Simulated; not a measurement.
# From PBE to G0W0: H5PbCN2Cl3 (CH(NH2)2PbCl3)

Wanted: the gap of H5PbCN2Cl3 (CH(NH2)2PbCl3) with a many-body correction, and the time that it takes.

Main program and level: unnamed code; PBE, then G0W0 on it, plane waves, PAW.

The structure was built from a prototype and need not be the compound's stable phase.

**1. Starting point**

The cell holds 12 atoms: 1 C, 5 H, 2 N, 1 Pb and 3 Cl. Its edges and angles: a = 5.745 Å, b = 5.770 Å, c = 5.783 Å, α = 88.2°, β = 81.5°, γ = 89.0°.

The structure was relaxed with PBE-D3(BJ). The runs that relaxed it are not among those shown. Spin-orbit coupling is left out unless a step names it. The default PAW set here is soft_2. Its files were made with PBE.

**2. Bands along the symmetry lines**

Levels along a band path and on the mesh show where this functional puts the band edges.

This step: DFT, PBE, plane waves, PAW.

input.yaml reads:

```yaml
crystal:
  lattice:
    - [5.7282835527, 0.048551154, 0.4288679693]
    - [0.048551154, 5.769545975, 0.0874697529]
    - [0.4288679693, 0.0874697529, 5.7663837902]
  atoms:
    - { symbol: C, position: [-0.0111951298, 0.9380888228, 0.0370054125] }
    - { symbol: H, position: [-0.0465182322, 0.7732140464, 0.1320864497] }
    - { symbol: "N", position: [0.86437709, -0.0072171863, 0.8702428206] }
    - { symbol: "N", position: [0.1534877824, 0.0667359739, 0.0986236692] }
    - { symbol: H, position: [0.7377910629, 0.8828217039, -0.1638765438] }
    - { symbol: H, position: [0.2455438668, 1.0112463104, 0.2293377254] }
    - { symbol: H, position: [0.8936249781, 0.141357539, 0.768622581] }
    - { symbol: H, position: [0.2014572969, 0.2238117111, 1.0209609389] }
    - { symbol: Pb, position: [0.492655442, 0.4931810684, 0.4893672165] }
    - { symbol: Cl, position: [0.4763544825, 0.5307706152, -0.0153264549] }
    - { symbol: Cl, position: [0.4909499362, -0.0122746919, 0.4916979883] }
    - { symbol: Cl, position: [0.0003310393, 0.4736284638, 0.5382993598] }
kpoints:
  mp_grid: { grid: [4, 4, 4] }
  band_path:
    path:
      - [[0.0, 0.0, 0.0], [0.5, 0.0, 0.0], [0.5, 0.5, 0.0], [0.0, 0.0, 0.0], [0.5, 0.5, 0.5], [0.5, 0.0, 0.0]]
      - [[0.5, 0.5, 0.0], [0.5, 0.5, 0.5]]
    npoints: 10
hamiltonian:
  xc: pbe
scf:
  occupations: { method: fermi_dirac, width: 0.02 }
  n_extra_bands: 8
output:
  eigenvalues: true
  write_density: true
  write_potential: true
  elf: true
  volumetric_format: npy
```

On the command line:

```console
> dft run input.yaml --threads 3 --pin off --max-ram 92160MiB --backend cuda --events-out ev --progress --plain --runs-dir out --devices 1 --max-vram 13GiB  # rebuilt from the run's record
```

Numbers of over 12 decimals in the logs are rounded to 6 here.

The log of the run:

```text
scf.n_extra_bands = 8 over 27 filled bands (N_el = 54.0): the run solves 35 bands
GPUs: using 1 of 1 available (devices: 1).
Engine: dft, x86_64-unknown-linux-gnu
Pseudopotentials: kind: paw
Pseudopotential: C, paw, valence charge 4, recommended cutoff 420 eV (normal), C.paw
Pseudopotential: H, paw, valence charge 1, recommended cutoff 420 eV (normal), H.paw
Pseudopotential: N, paw, valence charge 5, recommended cutoff 420 eV (normal), N.paw
Pseudopotential: Pb, paw, valence charge 14, recommended cutoff 420 eV (normal), Pb.paw
Pseudopotential: Cl, paw, valence charge 7, recommended cutoff 420 eV (normal), Cl.paw
Functional definition: PBE
  parameter kappa = 0.804
  parameter beta = 0.066725
  exchange = pbe_x(kappa = kappa, mu = beta*pi^2/3)
  correlation = pbe_c(beta = beta)
device memory: the entry about to start is reckoned to put 3.3 GiB on a device that reports 58.8 GiB free (of which the cap on the GPU budget leaves the run 13.0 GiB)
GPU FFT provider: cuFFT
GPU libraries: cuBLAS 13.8.2, cuFFT 12.4.0, cuSOLVER 12.3.4
Crystal: 12 atoms, lattice volume = 189.462 Å³
Basis set: ecut = 420 eV, 3735 PW (Γ)
Bands: 35, of which v1, the nominal top of the filled ones, is band 27 counted from 1 (26 counted from 0)
Symmetry: 1 space group operations
Space group: P1 (ITA 1), of the structure as read, at distance tolerance 5.7e-5 Å
k-points: 36 of 64 (time reversal used)
Non-local potential: C, projectors of the file, l = 0: 2, l = 1: 2, l = 2: 1
Non-local potential: H, projectors of the file, l = 0: 2, l = 1: 1
Non-local potential: N, projectors of the file, l = 0: 2, l = 1: 2, l = 2: 1
Non-local potential: Pb, projectors of the file, l = 0: 2, l = 1: 2, l = 2: 2, l = 3: 2
Non-local potential: Cl, projectors of the file, l = 0: 2, l = 1: 2, l = 2: 2
PAW form: soft (Blöchl's): semilocal exchange-correlation on the pseudo side does not see the compensation charge
PAW one-centre angular grid: C, 110 points (default); XC on 64 Gauss nodes
PAW one-centre angular grid: H, 110 points (default); XC on 64 Gauss nodes
PAW one-centre angular grid: N, 110 points (default); XC on 64 Gauss nodes
PAW one-centre angular grid: Pb, 590 points (default); XC on 64 Gauss nodes
PAW one-centre angular grid: Cl, 110 points (default); XC on 64 Gauss nodes
Initial density: superposition of atomic densities (neutral atoms: chi_scale 0, normalization atom), corrected by the library's trained network
Initial wavefunctions: pseudopotential atomic-orbital guess
GPU buffer pool allocated for 64000 grid points (all kernels)
GPU transforms: local potential and band sums: pruned to the plane-wave sphere, on 40×40×40
Functional: x = pbe(κ = 0.804, μ = 0.219515), c = pbe(β = 0.066725)
SCF iter   1: F=—  HF=-16250.266331 eV  |F-HF|=—  |Δ(HF+E_count)|=         —  Δρ=3.50e-3  dr2=3.35e-2  ethr=1.77e-3  ⟨swp⟩=8.8  Hψ=6852  notcnv=0  defer=3
preconditioner: auto → Resta (q_TF=auto, 2.213 Å⁻¹)  ε∞=2.9  [insulator: Δε(μ)=2.442 eV  Ē_g=14.244 eV  σ=0.020 eV  W_gap=1.00  n_scr=32 (ndim 8)  ℏωp=19.8 eV  f_vac=0.088  D(μ)=0.00/eV (n_scr^D=0)  ε∞_Penn≈2.9]
SCF iter   2: F=—  HF=-16250.257037 eV  |F-HF|=—  |Δ(HF+E_count)|=   9.29e-3  Δρ=1.51e-3  dr2=6.64e-3  ethr=6.20e-5  ⟨swp⟩=2.3  Hψ=2279  notcnv=0  defer=121
SCF iter   3: F=—  HF=-16250.254841 eV  |F-HF|=—  |Δ(HF+E_count)|=   2.20e-3  Δρ=5.70e-4  dr2=1.04e-3  ethr=1.23e-5  ⟨swp⟩=2.1  Hψ=1919  notcnv=0  defer=121
SCF iter   4: F=—  HF=-16250.254682 eV  |F-HF|=—  |Δ(HF+E_count)|=   1.58e-4  Δρ=3.20e-4  dr2=2.11e-4  ethr=1.93e-6  ⟨swp⟩=2.0  Hψ=2143  notcnv=0  defer=121
SCF iter   5: F=—  HF=-16250.254664 eV  |F-HF|=—  |Δ(HF+E_count)|=   1.86e-5  Δρ=1.01e-4  dr2=1.74e-5  ethr=3.91e-7  ⟨swp⟩=2.0  Hψ=2060  notcnv=0  defer=121
SCF iter   6: F=—  HF=-16250.254603 eV  |F-HF|=—  |Δ(HF+E_count)|=   6.10e-5  Δρ=5.27e-5  dr2=5.04e-6  ethr=3.21e-8  ⟨swp⟩=2.0  Hψ=2103  notcnv=0  defer=121
SCF iter   7: F=—  HF=-16250.254602 eV  |F-HF|=—  |Δ(HF+E_count)|=   4.31e-7  Δρ=1.16e-5  dr2=1.95e-7  ethr=9.34e-9  ⟨swp⟩=2.0  Hψ=2069  notcnv=0  defer=121
SCF iter   8: F=-16250.254603 eV  HF=-16250.254603 eV  |F-HF|=1.63e-8  |Δ(HF+E_count)|=   3.69e-7  Δρ=2.01e-6  dr2=1.05e-8  ethr=1.85e-10  ⟨swp⟩=10.4  Hψ=4868  notcnv=0
SCF 1 converged in 8 iterations: F = -16250.254603 eV  dr2 = 1.05e-8
  greatest PAW one-centre occupation: 0.983 electrons in one spin orbital (limit 2), on the Pb atom at site 8 (counted from 0), in its partial waves of l = 2
device memory: the entry about to start is reckoned to put 2.3 GiB on a device that reports 61.6 GiB free (of which the cap on the GPU budget leaves the run 13.0 GiB)
NSCF: frozen V_eff on 62 k-points
SCF converged after 8 iterations
Free energy (F): -16250.254603 eV
Harris-Foulkes:  -16250.254603 eV  (|F-HF|=1.63e-8)
Internal energy: -16250.254603 eV  (E = F + TS)
E sigma→0 (E₀):  -16250.254603 eV
Fermi energy:    3.530987 eV
--- Per-component energies (eV) ---
  E_band       = -344.255163
  E_kinetic    = 1192.225916
  E_local      = -3275.207906  (includes V_loc(G=0)·N_el)
  E_nonlocal   = 563.574051
  E_hartree    = 1154.999343
  E_xc         = -752.865615
  E_vxc        = -764.854986  (∫ρ·V_xc dr)
  E_paw        = -12738.591685  (= ΣΔE_a)
  E_vpaw       = -369.985270  (= ΣTr[D̂ρ^β])
  E_aug_tail   = -0.005826  (compensation charges beyond the density's cutoff)
  E_ewald      = -2394.382880
  E_smearing   = -0.000000  (= −TS)
  E_closure    = -0.000000  (closes the sum)
  Σ components = -16250.254603   (vs F -16250.254603, Δ=0.00e0)
--- Band table (eV; the first three rows and the last of 36) ---
  k-point 0: bands = [... 23 lower, 0.5662, 0.5939, 0.6673, 0.9375, 6.0559, 7.2317, 7.7805, 8.3374, ... 4 higher]
  k-point 1: bands = [... 23 lower, 0.5394, 0.6287, 0.7767, 0.8999, 6.1082, 6.7340, 7.7015, 8.0266, ... 4 higher]
  k-point 2: bands = [... 23 lower, 0.5585, 0.5923, 0.9333, 1.1269, 5.5815, 6.1574, 7.7839, 7.9130, ... 4 higher]
  k-point 35: bands = [... 23 lower, 0.7413, 0.9106, 1.0238, 2.3286, 4.7334, 4.9050, 4.9970, 6.1309, ... 4 higher]
```

It took 15 s on 1 × NVIDIA H100 80GB HBM3 (shared by 6 runs) with 3 threads of AMD EPYC 7R13 (Zen 3), shared host; peak memory 1 GiB.

Reading the cycles: dr2 is the Hartree energy of the density residual (eV), the measure of convergence; HF is the Harris–Foulkes estimate of the energy, which meets the free energy F at convergence.

This step gave:

- filled bands: 27
- gap: 2.405 eV
- valence top at: R
- conduction bottom at: R
- least direct gap: 2.405 eV

Over mesh and path the gap is 2.405 eV, direct, at k = (0.500, 0.500, 0.500).

The electronic bands at the labelled points (eV, zero at the top of the highest nominally filled band):

```tsv
point	band 24	band 25	band 26	band 27	band 28	band 29	band 30	band 31
Γ	-1.76	-1.73	-1.66	-1.39	3.73	4.90	5.45	6.01
halfway	-1.77	-1.72	-1.62	-1.44	3.70	4.43	5.45	5.67
X	-1.75	-1.66	-1.55	-1.19	3.36	3.67	5.30	5.65
halfway	-1.81	-1.63	-1.39	-1.01	3.13	3.70	4.28	5.19
M	-1.84	-1.59	-1.26	-0.52	2.87	2.92	3.75	5.04
halfway	-1.75	-1.66	-1.50	-1.34	3.71	4.23	4.48	5.37
Γ	-1.76	-1.73	-1.66	-1.39	3.73	4.90	5.45	6.01
halfway	-1.69	-1.60	-1.44	-1.19	3.59	3.82	4.33	4.65
R	-1.59	-1.42	-1.30	0.00	2.40	2.58	2.67	3.80
halfway	-1.69	-1.56	-1.24	-0.90	2.94	3.60	4.05	4.30
X	-1.75	-1.66	-1.55	-1.19	3.36	3.67	5.30	5.65
jump to M	-1.84	-1.59	-1.26	-0.52	2.87	2.92	3.75	5.04
halfway	-1.67	-1.52	-1.30	-0.38	2.65	2.73	3.71	4.04
R	-1.59	-1.42	-1.30	0.00	2.40	2.58	2.67	3.80
```

ELF in the ac plane at fractional y = 0.011, with atoms of N and H and Cl within 0.2 Å of it. It is the smooth field of the valence electrons, not physical close to the nuclei.

Ten even steps from '_' (0.00) to '@' (0.98), each cell a mean:
```
++++**##**==..______==##%%####%%
++::::--::..________==####==--**
**::________________::**##++==##
**::______..----::____::++**##%%
==..____::++######==..__..==****
..____..++%%%%%%%%%%++..____::::
______::**%%%%%%%%%%%%++..______
______::##%%%%++++%%%%##--______
______..++%%%%**++%%%%##==______
________::**%%%%%%%%%%##--______
..--++++--::**%%%%%%%%++..______
--++%%@@@@==..==****++..____..::
****%%@@@@##....::::..____..--==
%%##++##@@##::__________..--==**
##%%++**%%**::________::==****++
++%%%%%%%%**::______::++##%%%%++
```
Columns run along a (5.7 Å), rows up along c (5.8 Å). Atoms in or near the plane, at fractional coordinates: N at (0.86, 0.87), H at (0.25, 0.23), Cl at (0.49, 0.49).

Electrostatic potential energy in the ac plane at fractional y = 0.011, with atoms of N and H and Cl within 0.2 Å of it. With pseudopotentials it is smooth inside the atoms' cores, unlike the true potential.

Ten even steps from '0' (-47 eV) to '9' (8 eV), each cell a mean:
```
5789999999996224
8899999999984003
8999999999995103
9999999999998657
9999999999999999
9999998778999999
9999984125899999
9999982002799999
9999984001799999
9999997424899999
9998899888999999
9984389999999999
8753279999999999
6302689999999986
2201699999999862
1445899999999862
```
Columns run along a (5.7 Å; values clipped at the 3rd and 97th percentile), rows up along c (5.8 Å). Atoms in or near the plane, at fractional coordinates: N at (0.86, 0.87), H at (0.25, 0.23), Cl at (0.49, 0.49).

(Continued in part 2 of 2.)

[Paths, hosts, dates, memory and timing lines, banners, echoed tables and standing remarks are left out of the program output.]

[Logs are printed without paths, hosts, clocks, repeated set-up lines and the standing remarks that a program may print on its own settings, such as how far it seeks lower states.]

[Runs of the session that timed out or met a known fault of the program may be left out.]

[Cells called generated may have been cut or substituted from an entry of the Crystallography Open Database or the Materials Project.]

[Hosts, paths, dates, database ids (printed as entryN), source tags and the programs' standing remarks are cut or masked in the printed files.]

[Where an RPA ε∞ is given, it is that of the G0W0 mesh and is not shown converged in it. Names of k-points follow the symmetry that the program found, which can be lower than the space group named. Band edges on a path are those of the sampled points; other points can move an edge, and change direct to indirect where valleys lie close.]

[Hybrid gaps are those of their k-mesh and are not shown converged in it.]
